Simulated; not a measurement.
# AgCl(001) slab, 2 layers, mode at q = (0, -0.5, 0) of 73.4i cm⁻¹, pattern of space group no. 28: energy from the parent against largest atomic shift, fitted and tested on a withheld row

System: AgCl(001) slab, 2 layers, mode at q = (0, -0.5, 0) of 73.4i cm⁻¹, pattern of space group no. 28, 4 Ag and 4 Cl in the cell. Cell as run: a = 3.502, b = 7.005, c = 31.139 Å, angles 90.0, 90.0, 90.0°, 8 atoms. From the study “AgCl(001) slab, 2 layers: a soft mode frozen in”.

Method: DFT LDA, scalar-relativistic, plane waves, PAW; PAW set soft_1. Settings shared by all rows: cutoff 420 eV. Each path keeps the symmetry of its pattern, so a lower phase may lie along a pattern not tried. In a sheet or slab the interpolated bending branch near Γ is rough, since the rotational sum rule isn't imposed. The interpolation holds no dipole term, so the longitudinal optical branches lack the steep rise from Γ that a polar sheet shows. The starting cell was built on a prototype and not taken from a measurement.

The table, with one value held back:

```csv
largest atomic shift (Å),energy from the parent (meV/atom)
0,0.00
0.04,-0.14
0.08,-0.56
0.14,-1.56
0.22,?
0.32,-3.77
0.45,0.70
0.6,18.63
```

Q: Choose a law, fit it, and give the withheld energy from the parent (largest atomic shift = 0.22 Å).

**Law.** Measured from the parent, where it is zero, the energy is expanded in even powers of the amplitude, as for a mode whose two signs are alike. In symbols, E = c2 u² + c4 u⁴ + c6 u⁶, with energy from the parent in meV/atom.

**Fit.** Least squares on 6 rows gives c2 = -86.7306, c4 = 524.095 and c6 = -387.327.

```csv
largest atomic shift (Å),computed,fit,computed − fit
0.04,-0.14,-0.137,-0.003
0.08,-0.56,-0.534,-0.026
0.14,-1.56,-1.501,-0.059
0.32,-3.77,-3.802,0.032
0.45,0.70,0.712,-0.012
0.6,18.63,18.629,0.001
```

The quadratic term is negative, so the parent is unstable along this mode; the fit's minimum lies at u = 0.304 Å, 3.84 meV/atom down.

**Prediction.** At largest atomic shift = 0.22 Å the law predicts -3.014 meV/atom. The computed value is -3.06 meV/atom, 0.046 below the prediction. The row lies between fitted rows, so this is an interpolation. The miss is 1.6 times the rms residual of the fit, 0.030.

Wall times in the study that this comes from, which may hold more runs than are used here (LDA, AgCl, cutoff 420 eV), all on 8 threads of Arm Neoverse V1, shared host:

| run | atoms | k-mesh | q-mesh | runs | wall time |
| --- | --- | --- | --- | --- | --- |
| SCF | 4 | 6×6×1 | – | 1 | 3.1 s |
| cell relaxation | 4 | 6×6×1 | – | 1 | 25 s |
| cell relaxation | 4 | 8×8×1 | – | 1 | 11 s |
| DFPT phonons | 4 | 8×8×1 | – | 1 | 63 s |
| DFPT phonons | 4 | 8×8×1 | 4×4×1 | 1 | 6.1 min |
| SCF | 8 | 6×4×1 | – | 17 | 6.8 to 12 s each |
| cell relaxation | 8 | 6×4×1 | – | 2 | 35 s to 1.9 min each |
| DFPT phonons | 8 | 6×4×1 | – | 1 | 6.4 min |

[Logs are printed without paths, hosts, clocks, repeated set-up lines and the standing remarks that a program may print on its own settings, such as how far it seeks lower states.]

[Hosts, paths, dates, database ids (printed as entryN), source tags and the programs' standing remarks are cut or masked in the printed files.]
